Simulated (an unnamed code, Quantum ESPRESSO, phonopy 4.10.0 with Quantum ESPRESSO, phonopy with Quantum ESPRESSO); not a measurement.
# SnO2 (P-6m2): what a setting does to phonons from forces

Aim: how the phonons of SnO2 (P-6m2) from displaced cells move with one setting.

Calculated with Quantum ESPRESSO 7.5; DFT LDA, plane waves, GBRV ultrasoft pseudopotentials (first level).

**1. Starting point**

The cell holds 3 atoms: 1 Sn and 2 O. Cell: a = 3.320 Å, b = 3.320 Å, c = 20.000 Å, α = 90.0°, β = 90.0°, γ = 120.0°. Vacuum lies along c.

As a file:

```cif
data_structure
_symmetry_space_group_name_H-M 'P 1'
_symmetry_Int_Tables_number 1
_cell_length_a 3.3200
_cell_length_b 3.3200
_cell_length_c 20.0000
_cell_angle_alpha 90.000
_cell_angle_beta 90.000
_cell_angle_gamma 120.000
_cell_volume 190.91
loop_
_atom_site_label
_atom_site_type_symbol
_atom_site_fract_x
_atom_site_fract_y
_atom_site_fract_z
_atom_site_occupancy
Sn1 Sn 0.33333 0.66667 0.50000 1
O2 O 0.66667 0.33333 0.56125 1
O3 O 0.66667 0.33333 0.43875 1
```

**2. A probe with smearing**

A cheap run with smearing and empty bands tells whether the crystal has a gap, which sets the smearing width and the k meshes later on.

This step: DFT LDA, scalar-relativistic, plane waves, PAW; PAW set soft_1 (unnamed code).

The input, input.yaml:

```yaml
crystal:
  lattice:
    - [3.32, 0.0, 0.0]
    - [-1.66, 2.8752, 0.0]
    - [0.0, 0.0, 20.0]
  atoms:
    - { symbol: Sn, position: [0.333333, 0.666667, 0.5] }
    - { symbol: O, position: [0.666667, 0.333333, 0.56125] }
    - { symbol: O, position: [0.666667, 0.333333, 0.43875] }
kpoints:
  mp_grid: { grid: [6, 6, 1] }
hamiltonian:
  xc: lda
  pseudopotentials: { kind: paw, paw: { folder: soft_1 }, xc_functional: pbe }
scf:
  occupations: { method: gaussian, width: 0.1 }
output:
  forces: true
  stress: true
  eigenvalues: true
```

Run with:

```bash
$ dft run input.yaml --threads 4 --pin off --max-ram 9216MiB --backend cpu --events-out ev --progress --plain --runs-dir out
```

Numbers of over 12 decimals in the logs are rounded to 6 here.

What it wrote:

```text
Warning: the atoms were moved onto the symmetric positions of the space group found under crystal.symmetry.tolerance 1.0e-5 (fractional; no operation is sought that the atoms, as they stand in a round, miss by more than twice it, and no atom is moved by as much as it), and the run uses the moved positions. Before a round's move an operation carried an atom to 4.43e-6 Å from where it should land, the largest such dist [...]
Engine: dft, x86_64-unknown-linux-gnu
Pseudopotentials: kind: paw
Pseudopotential: Sn, paw, valence charge 14, recommended cutoff 420 eV (normal), soft_1/Sn.paw
Pseudopotential: O, paw, valence charge 6, recommended cutoff 420 eV (normal), soft_1/O.paw
Functional definition: SPW92
  exchange = slater_x
  correlation = pw_c
Crystal: 3 atoms, lattice volume = 190.913 Å³
Basis set: ecut = 420 eV, 3823 PW (Γ)
Bands: 17, of which v1, the nominal top of the filled ones, is band 13 counted from 1 (12 counted from 0)
[...]
E_core_change = 0.618734  (= ΣΔE_core)
  E_smearing   = -0.007618  (= −TS)
  E_closure    = 0.000000  (closes the sum)
  Σ components = -6987.229798   (vs F -6987.229798, Δ=0.00e0)
--- Forces (eV/Å), atoms counted from 1 ---
  atom   1  Sn    -0.00000000    -0.00000000     0.00000000
  atom   2  O      0.00000000     0.00000000    -0.81439649
  atom   3  O      0.00000000     0.00000000     0.81439649
  max |Σ_I F_I| component: 1.85e-17 eV/Å
--- Stress (GPa, compression-positive) ---
       -6.625171       0.000000       0.000000
        0.000000      -6.625171       0.000000
        0.000000       0.000000      -1.668861
  P = ⅓ Tr σ = -4.9731 GPa (-49.731 kbar)
--- Band table (eV; the first three rows and the last of 7) ---
  k-point 0: bands = [... 9 lower, -6.6406, -5.9510, -5.9510, -5.3380, -5.0776, -0.5913, 3.0258, 3.3811]
  k-point 1: bands = [... 9 lower, -6.9277, -6.6839, -5.9915, -5.2385, -4.0456, 0.4131, 1.7817, 3.4611]
  k-point 2: bands = [... 9 lower, -7.7714, -7.4588, -6.0704, -5.0377, -2.9943, -0.2666, 2.0439, 4.0388]
  k-point 6: bands = [... 9 lower, -7.9507, -7.8048, -6.8035, -4.8907, -1.8090, -0.4204, 3.0897, 3.3303]
[key lines of the parts left out:]
SCF converged after 8 iterations
Free energy (F): -6987.229798 eV
Fermi energy:    -4.817800 eV
```

The job ended after 1.2 s (4 threads of Intel Xeon at 2.70GHz, shared host; peak memory 0.39 GiB; 3.1 s of CPU time).

Numbers from this step:

```yaml
gap_on_the_k_mesh: 0 eV
area_per_atom: 3.182 Å²
```

No gap opens on this mesh, so smearing is kept.

**3. The level's own cell, Quantum ESPRESSO LDA**

A level has its own equilibrium cell, which is sought here. Plane waves with GBRV ultrasoft potentials: the basis doesn't move with the atoms and converges with the cutoff.

This step: DFT LDA, plane waves, GBRV ultrasoft pseudopotentials (Quantum ESPRESSO 7.5).

The input, relax.py:

```python
import os
import numpy as np
from ase.io import read, write
from ase.calculators.espresso import Espresso, EspressoProfile
from ase.constraints import FixSymmetry
from ase.optimize import BFGS
from ase.filters import FrechetCellFilter

def calculator(label):
    return Espresso(profile=EspressoProfile(command='mpirun -n 4 pw.x -nk 4', pseudo_dir=os.path.abspath('pseudo')), directory=label,
                    pseudopotentials={'Sn': 'Sn.upf', 'O': 'O.upf'}, kpts=(15, 15, 1),
                    input_data=dict(ecutwfc=61.0, ecutrho=366.0, occupations='smearing', smearing='fd', degauss=0.00735, conv_thr=1e-10,
                                    mixing_beta=0.7, electron_maxstep=200, tprnfor=True, tstress=True, disk_io='none'))

atoms = read('POSCAR')
atoms.set_constraint(FixSymmetry(atoms, symprec=1e-3))
atoms.calc = calculator('relax')
opt = BFGS(FrechetCellFilter(atoms, mask=[1, 1, 0, 0, 0, 1]), trajectory='relax.traj')
if not opt.run(fmax=0.002, steps=80):
    raise RuntimeError('relaxation not converged')
print('cell', atoms.cell.cellpar().round(4), 'volume per atom', round(atoms.get_volume() / len(atoms), 4))
```

The input, POSCAR:

```
Sn O 
 1.0000000000000000
     3.3199999999999998    0.0000000000000000    0.0000000000000000
    -1.6599999999999999    2.8752000000000000    0.0000000000000000
     0.0000000000000000    0.0000000000000000   20.0000000000000000
 Sn  O  
   1   2
Direct
  0.3333330000000000  0.6666670000000000  0.5000000000000000
  0.6666670000000001  0.3333330000000000  0.5612500000000001
  0.6666670000000001  0.3333330000000000  0.4387500000000000
```

Run with:

```bash
$ python relax.py
```

What it wrote:

```text
[clock times left out]
Step          Energy          fmax
BFGS:    0    -3038.777985        2.582292
BFGS:    1    -3038.972475        2.305373
BFGS:    2    -3039.487314        1.049193
BFGS:    3    -3039.512576        0.689190
BFGS:    4    -3039.535848        0.048517
BFGS:    5    -3039.536149        0.007854
BFGS:    6    -3039.536141        0.000005
cell [  3.0424   3.0424  20.      90.      90.     120.    ] volume per atom 53.442
```

The steps of the relaxation:

```
step  energy less that of the first step (eV)  largest force (eV/Å)  volume (Å³)
   1                                   0.0000                0.7814       190.91
   2                                  -0.1945                0.5384       186.28
   3                                  -0.7093                1.0492       163.02
   4                                  -0.7346                0.6892       162.60
   5                                  -0.7579                0.0424       159.96
   6                                  -0.7582                0.0045       160.39
   7                                  -0.7582                0.0000       160.33
```

```
cell as run  before  after  change
      a (Å)   3.320  3.042  -8.4 %
      b (Å)   3.320  3.042  -8.4 %
```

The atoms that moved most (Å, along periodic axes as changes of fractional coordinates times the final cell, across vacuum about the mean position):

```
atom     dx     dy      dz  length
  O3  0.000  0.000   0.015   0.015
  O2  0.000  0.000  -0.015   0.015
```

Final coordinates:

```cif
data_structure
_symmetry_space_group_name_H-M 'P 1'
_symmetry_Int_Tables_number 1
_cell_length_a 3.0424
_cell_length_b 3.0424
_cell_length_c 20.0000
_cell_angle_alpha 90.000
_cell_angle_beta 90.000
_cell_angle_gamma 120.000
_cell_volume 160.33
loop_
_atom_site_label
_atom_site_type_symbol
_atom_site_fract_x
_atom_site_fract_y
_atom_site_fract_z
_atom_site_occupancy
Sn1 Sn 0.33333 0.66667 0.50000 1
O2 O 0.66667 0.33333 0.56051 1
O3 O 0.66667 0.33333 0.43949 1
```

Numbers from this step:

| Item | Value |
| --- | --- |
| area per atom | 2.672 Å² |

The cutoff is raised for this step, since the stress converges more slowly than the forces and a low one would shrink the cell.

**4. Displaced cells, shift 0.02 Å**

At the zone centre all cells move alike, so single atoms of the unit cell are moved, by 0.02 Å along the few directions that symmetry leaves unlike.

The input, forces.py:

```python
import os
import numpy as np
from ase.io import read, write
from ase.calculators.espresso import Espresso, EspressoProfile
from glob import glob

def calculator(label):
    return Espresso(profile=EspressoProfile(command='mpirun -n 4 pw.x -nk 4', pseudo_dir=os.path.abspath('pseudo')), directory=label,
                    pseudopotentials={'Sn': 'Sn.upf', 'O': 'O.upf'}, kpts=(15, 15, 1),
                    input_data=dict(ecutwfc=45.0, ecutrho=270.0, occupations='smearing', smearing='fd', degauss=0.00735, conv_thr=1e-10,
                                    mixing_beta=0.7, electron_maxstep=200, tprnfor=True, tstress=False, disk_io='none'))

forces = []
for name in sorted(glob('POSCAR-*')):
    atoms = read(name, format='vasp')
    atoms.calc = calculator(name.replace('POSCAR', 'disp'))
    forces.append(atoms.get_forces())
    print(name, 'energy', round(atoms.get_potential_energy(), 6), 'eV  largest force', round(float(abs(forces[-1]).max()), 5), 'eV/A', flush=True)
np.save('forces.npy', np.array(forces))
```

The input, POSCAR:

```
Sn O 
 1.0000000000000000
     3.0424375205384169    0.0000000000000000    0.0000000000000000
    -1.5212187852692083    2.6348281677794523    0.0000000000000000
     0.0000000000000000    0.0000000000000000   20.0000000000000000
 Sn  O  
   1   2
Direct
  0.3333333333333334  0.6666666666666666  0.5000000000000000
  0.6666666666666666  0.3333333333333334  0.5605088000000000
  0.6666666666666666  0.3333333333333334  0.4394912000000001
```

The input, displace.py:

```python
import phonopy
from phonopy.interface.calculator import read_crystal_structure, write_supercells_with_displacements

cell, info = read_crystal_structure('POSCAR', interface_mode='vasp')
ph = phonopy.Phonopy(cell, supercell_matrix=[1, 1, 1], primitive_matrix='P')
ph.generate_displacements(distance=0.02, is_diagonal=False)
write_supercells_with_displacements('vasp', ph.supercell, ph.supercells_with_displacements)
ph.save('phonopy_disp.yaml')
print(len(ph.supercells_with_displacements), 'displaced supercells of', len(ph.supercell), 'atoms')
```

Run with:

```bash
$ python displace.py
$ python forces.py
```

What it wrote:

```text
POSCAR-001 energy -3039.39476 eV  largest force 0.23777 eV/A
POSCAR-002 energy -3039.391776 eV  largest force 0.53563 eV/A
POSCAR-003 energy -3039.396533 eV  largest force 0.11887 eV/A
POSCAR-004 energy -3039.393492 eV  largest force 0.36841 eV/A
POSCAR-005 energy -3039.39323 eV  largest force 0.39102 eV/A
```

The largest force components lie between 0.12 and 0.54 eV/Å. The forces are taken at 45 Ry, well under the cutoff of the relaxation, so they carry a larger basis error.

**5. Force constants by phonopy, shift 0.02 Å**

Forces over shifts give the constants, symmetry fills in the rest, and the drift of the forces is removed so that the acoustic modes vanish at Γ.

The input, phonons.py:

```python
import numpy as np
import phonopy

ph = phonopy.load('phonopy_disp.yaml', produce_fc=False, is_nac=False)
f = np.load('forces.npy')
ph.forces = f - f.mean(axis=1, keepdims=True)
ph.produce_force_constants()
ph.symmetrize_force_constants()
ph.run_qpoints([[0, 0, 0]])
print('THz', np.round(ph.qpoints.frequencies[0], 3))
ph.set_irreps([0, 0, 0], degeneracy_tolerance=0.05)
ph.show_irreps()
```

Run with:

```bash
$ python phonons.py
```

What it wrote:

```text
THz [-0.    -0.     0.     2.345  2.345 10.736 10.736 16.114 19.38 ]

-------------------------------
  Irreducible representations
-------------------------------
q-point: [0. 0. 0.]
Point group: -6m2
Point group at q-point: -6m2

Original rotation matrices:

     1         2         3         4         5         6
 --------  --------  --------  --------  --------  --------
  1  0  0  -1  1  0   0 -1  0   1  0  0  -1  1  0   0 -1  0
  0  1  0  -1  0  0   1 -1  0   0  1  0  -1  0  0   1 -1  0
  0  0  1   0  0 -1   0  0  1   0  0 -1   0  0  1   0  0 -1

     7         8         9        10        11        12
 --------  --------  --------  --------  --------  --------
  0 -1  0   1  0  0  -1  1  0   0 -1  0   1  0  0  -1  1  0
 -1  0  0   1 -1  0   0  1  0  -1  0  0   1 -1  0   0  1  0
  0  0 -1   0  0  1   0  0 -1   0  0  1   0  0 -1   0  0  1

Transformation matrix:

 1.000  0.000  0.000
 0.000  1.000  0.000
 0.000  0.000  1.000

Rotation matrices after transformation matrix:

     E        S3        C3        sgh       C3        S3
 --------  --------  --------  --------  --------  --------
  1  0  0  -1  1  0   0 -1  0   1  0  0  -1  1  0   0 -1  0
  0  1  0  -1  0  0   1 -1  0   0  1  0  -1  0  0   1 -1  0
  0  0  1   0  0 -1   0  0  1   0  0 -1   0  0  1   0  0 -1

    C'2       sgv       C'2       sgv       C'2       sgv
 --------  --------  --------  --------  --------  --------
  0 -1  0   1  0  0  -1  1  0   0 -1  0   1  0  0  -1  1  0
 -1  0  0   1 -1  0   0  1  0  -1  0  0   1 -1  0   0  1  0
  0  0 -1   0  0  1   0  0 -1   0  0  1   0  0 -1   0  0  1

Character table:

  1 (   0.000): Not found. Try adjusting tolerance value in IRREPS.
    ( 3,   0.0) ( 2, 180.0) ( 0,   0.0) ( 1,   0.0) ( 0,   0.0) ( 2, 180.0)
    ( 1, 180.0) ( 1,   0.0) ( 1, 180.0) ( 1,   0.0) ( 1, 180.0) ( 1,   0.0)

  4 (   2.345): E''
    ( 2,   0.0) ( 1,   0.0) ( 1, 180.0) ( 2, 180.0) ( 1, 180.0) ( 1,   0.0)
    ( 0,   0.0) ( 0,   0.0) ( 0,   0.0) ( 0,   0.0) ( 0,   0.0) ( 0,   0.0)

  6 (  10.736): E'
    ( 2,   0.0) ( 1, 180.0) ( 1, 180.0) ( 2,   0.0) ( 1, 180.0) ( 1, 180.0)
    ( 0,   0.0) ( 0,   0.0) ( 0,   0.0) ( 0,   0.0) ( 0,   0.0) ( 0,   0.0)

  8 (  16.114): A2''
    ( 1,   0.0) ( 1, 180.0) ( 1,   0.0) ( 1, 180.0) ( 1,   0.0) ( 1, 180.0)
    ( 1, 180.0) ( 1,   0.0) ( 1, 180.0) ( 1,   0.0) ( 1, 180.0) ( 1,   0.0)

  9 (  19.380): A1'
    ( 1,   0.0) ( 1,   0.0) ( 1,   0.0) ( 1,   0.0) ( 1,   0.0) ( 1,   0.0)
    ( 1,   0.0) ( 1,   0.0) ( 1,   0.0) ( 1,   0.0) ( 1,   0.0) ( 1,   0.0)
```

Worked out from the results:

| Item | Value |
| --- | --- |
| highest optical zone-centre mode (no LO-TO term) | 646.4 cm⁻¹ |
| lowest optical zone-centre mode | 78.21 cm⁻¹ |

No LO-TO term; unit eigenvectors of the mass-weighted matrix. Modes at Γ, with each element's share of the kinetic energy:

```
mode  frequency (cm⁻¹)  Sn %  O %
   1               0.0    79   21
   2               0.0    79   21
   3               0.0    79   21
   4              78.2     0  100
   5              78.2     0  100
   6             358.1    21   79
   7             358.1    21   79
   8             537.5    21   79
   9             646.4     0  100
```

Displacements in mode 5 (78.2 cm⁻¹), the largest set to 1:
```
Sn1  0.00  0.00  0.00
O2   0.27  1.00  0.00
O3  -0.27 -1.00  0.00
```

Displacements in mode 9 (646.4 cm⁻¹), the largest set to 1:
```
Sn1  0.00  0.00  0.00
O2   0.00  0.00 -1.00
O3   0.00  0.00  1.00
```

The lowest optical mode at Γ lies at 78 cm⁻¹.

**6. Forces on displaced atoms, shift 0.001 Å**

A small shift can drown in the noise of the forces and a large one picks up anharmonic terms, so the shift is scanned.

forces.py is that of step 4.

POSCAR is that of step 4.

displace.py, as its differences from that of step 4:

```diff
@@ -5,3 +5,3 @@
 ph = phonopy.Phonopy(cell, supercell_matrix=[1, 1, 1], primitive_matrix='P')
-ph.generate_displacements(distance=0.02, is_diagonal=False)
+ph.generate_displacements(distance=0.001, is_diagonal=False)
 write_supercells_with_displacements('vasp', ph.supercell, ph.supercells_with_displacements)
```

Run with:

```bash
$ python displace.py
$ python forces.py
```

What it wrote:

```text
POSCAR-001 energy -3039.397144 eV  largest force 0.01187 eV/A
POSCAR-002 energy -3039.397136 eV  largest force 0.02632 eV/A
POSCAR-003 energy -3039.397147 eV  largest force 0.00594 eV/A
POSCAR-004 energy -3039.397141 eV  largest force 0.01401 eV/A
POSCAR-005 energy -3039.397138 eV  largest force 0.02371 eV/A
```

The largest force components lie between 0.0059 and 0.026 eV/Å.

**7. Force constants by phonopy, shift 0.001 Å**

phonons.py is that of step 5.

Run with:

```bash
$ python phonons.py
```

What it wrote:

```text
THz [-0.     0.     0.     2.322  2.322 10.729 10.729 15.979 19.361]

-------------------------------
  Irreducible representations
-------------------------------
q-point: [0. 0. 0.]
Point group: -6m2
Point group at q-point: -6m2

Original rotation matrices:

     1         2         3         4         5         6
 --------  --------  --------  --------  --------  --------
  1  0  0  -1  1  0   0 -1  0   1  0  0  -1  1  0   0 -1  0
  0  1  0  -1  0  0   1 -1  0   0  1  0  -1  0  0   1 -1  0
  0  0  1   0  0 -1   0  0  1   0  0 -1   0  0  1   0  0 -1

     7         8         9        10        11        12
 --------  --------  --------  --------  --------  --------
[...]
Transformation matrix:

 1.000  0.000  0.000
 0.000  1.000  0.000
 0.000  0.000  1.000

Rotation matrices after transformation matrix:

     E        S3        C3        sgh       C3        S3
 --------  --------  --------  --------  --------  --------
[...]
C'2       sgv       C'2       sgv       C'2       sgv
 --------  --------  --------  --------  --------  --------
[...]
-1  0  0   1 -1  0   0  1  0  -1  0  0   1 -1  0   0  1  0
  0  0 -1   0  0  1   0  0 -1   0  0  1   0  0 -1   0  0  1

Character table:

  1 (  -0.000): Not found. Try adjusting tolerance value in IRREPS.
    ( 3,   0.0) ( 2, 180.0) ( 0,   0.0) ( 1,   0.0) ( 0,   0.0) ( 2, 180.0)
    ( 1, 180.0) ( 1,   0.0) ( 1, 180.0) ( 1,   0.0) ( 1, 180.0) ( 1,   0.0)

  4 (   2.322): E''
    ( 2,   0.0) ( 1,   0.0) ( 1, 180.0) ( 2, 180.0) ( 1, 180.0) ( 1,   0.0)
[...]
6 (  10.729): E'
[...]
8 (  15.979): A2''
[...]
9 (  19.361): A1'
    ( 1,   0.0) ( 1,   0.0) ( 1,   0.0) ( 1,   0.0) ( 1,   0.0) ( 1,   0.0)
    ( 1,   0.0) ( 1,   0.0) ( 1,   0.0) ( 1,   0.0) ( 1,   0.0) ( 1,   0.0)
```

The highest optical mode goes from 646.4 cm⁻¹ in the first run to 645.8 cm⁻¹ in the same cell.

**8. Side by side: Quantum ESPRESSO LDA GBRV ultrasoft 45 (own cell), shift 0.02 A and Quantum ESPRESSO LDA GBRV ultrasoft 45, shift 0.001 A**

Modes are matched by rank at each shared wavevector, so modes of unlike symmetry can be paired where their order differs.

Worked out from the results:

* root-mean-square difference: 1.9 cm⁻¹
* largest difference: 4.48 cm⁻¹

Mode numbers are those of the first run; the acoustic modes at Γ are left out. Frequencies side by side, by row:

```
q (reciprocal lattice)  mode  Quantum ESPRESSO LDA GBRV ultrasoft 45 (own cell), shift 0.02 A (cm⁻¹)  Quantum ESPRESSO LDA GBRV ultrasoft 45, shift 0.001 A (cm⁻¹)
                 0 0 0     4                                                                   78.21                                                         77.46
                 0 0 0     5                                                                   78.21                                                         77.46
                 0 0 0     6                                                                   358.1                                                         357.9
                 0 0 0     7                                                                   358.1                                                         357.9
                 0 0 0     8                                                                   537.5                                                           533
                 0 0 0     9                                                                   646.4                                                         645.8
```

The largest difference on the solved modes is 4.5 cm⁻¹, 0.69 % of the first level's highest frequency, between 537 and 533 cm⁻¹ as paired by rank.

**9. Forces on displaced atoms, shift 0.005 Å**

forces.py is that of step 6.

POSCAR is that of step 6.

displace.py, as its differences from that of step 6:

```diff
@@ -5,3 +5,3 @@
 ph = phonopy.Phonopy(cell, supercell_matrix=[1, 1, 1], primitive_matrix='P')
-ph.generate_displacements(distance=0.001, is_diagonal=False)
+ph.generate_displacements(distance=0.005, is_diagonal=False)
 write_supercells_with_displacements('vasp', ph.supercell, ph.supercells_with_displacements)
```

Run with:

```bash
$ python displace.py
$ python forces.py
```

What it wrote:

```text
POSCAR-001 energy -3039.397006 eV  largest force 0.0594 eV/A
POSCAR-002 energy -3039.396808 eV  largest force 0.13452 eV/A
POSCAR-003 energy -3039.397113 eV  largest force 0.02968 eV/A
POSCAR-004 energy -3039.39693 eV  largest force 0.08994 eV/A
POSCAR-005 energy -3039.396893 eV  largest force 0.10042 eV/A
```

The largest force components lie between 0.030 and 0.13 eV/Å.

[end of part 1 of 3]

[Host names and launcher messages were left out of these logs when they were recorded.]

[Logs are printed without paths, hosts, clocks, repeated set-up lines and the standing remarks that a program may print on its own settings, such as how far it seeks lower states.]

[Hosts, paths, dates, database ids (printed as entryN), source tags and the programs' standing remarks are cut or masked in the printed files.]
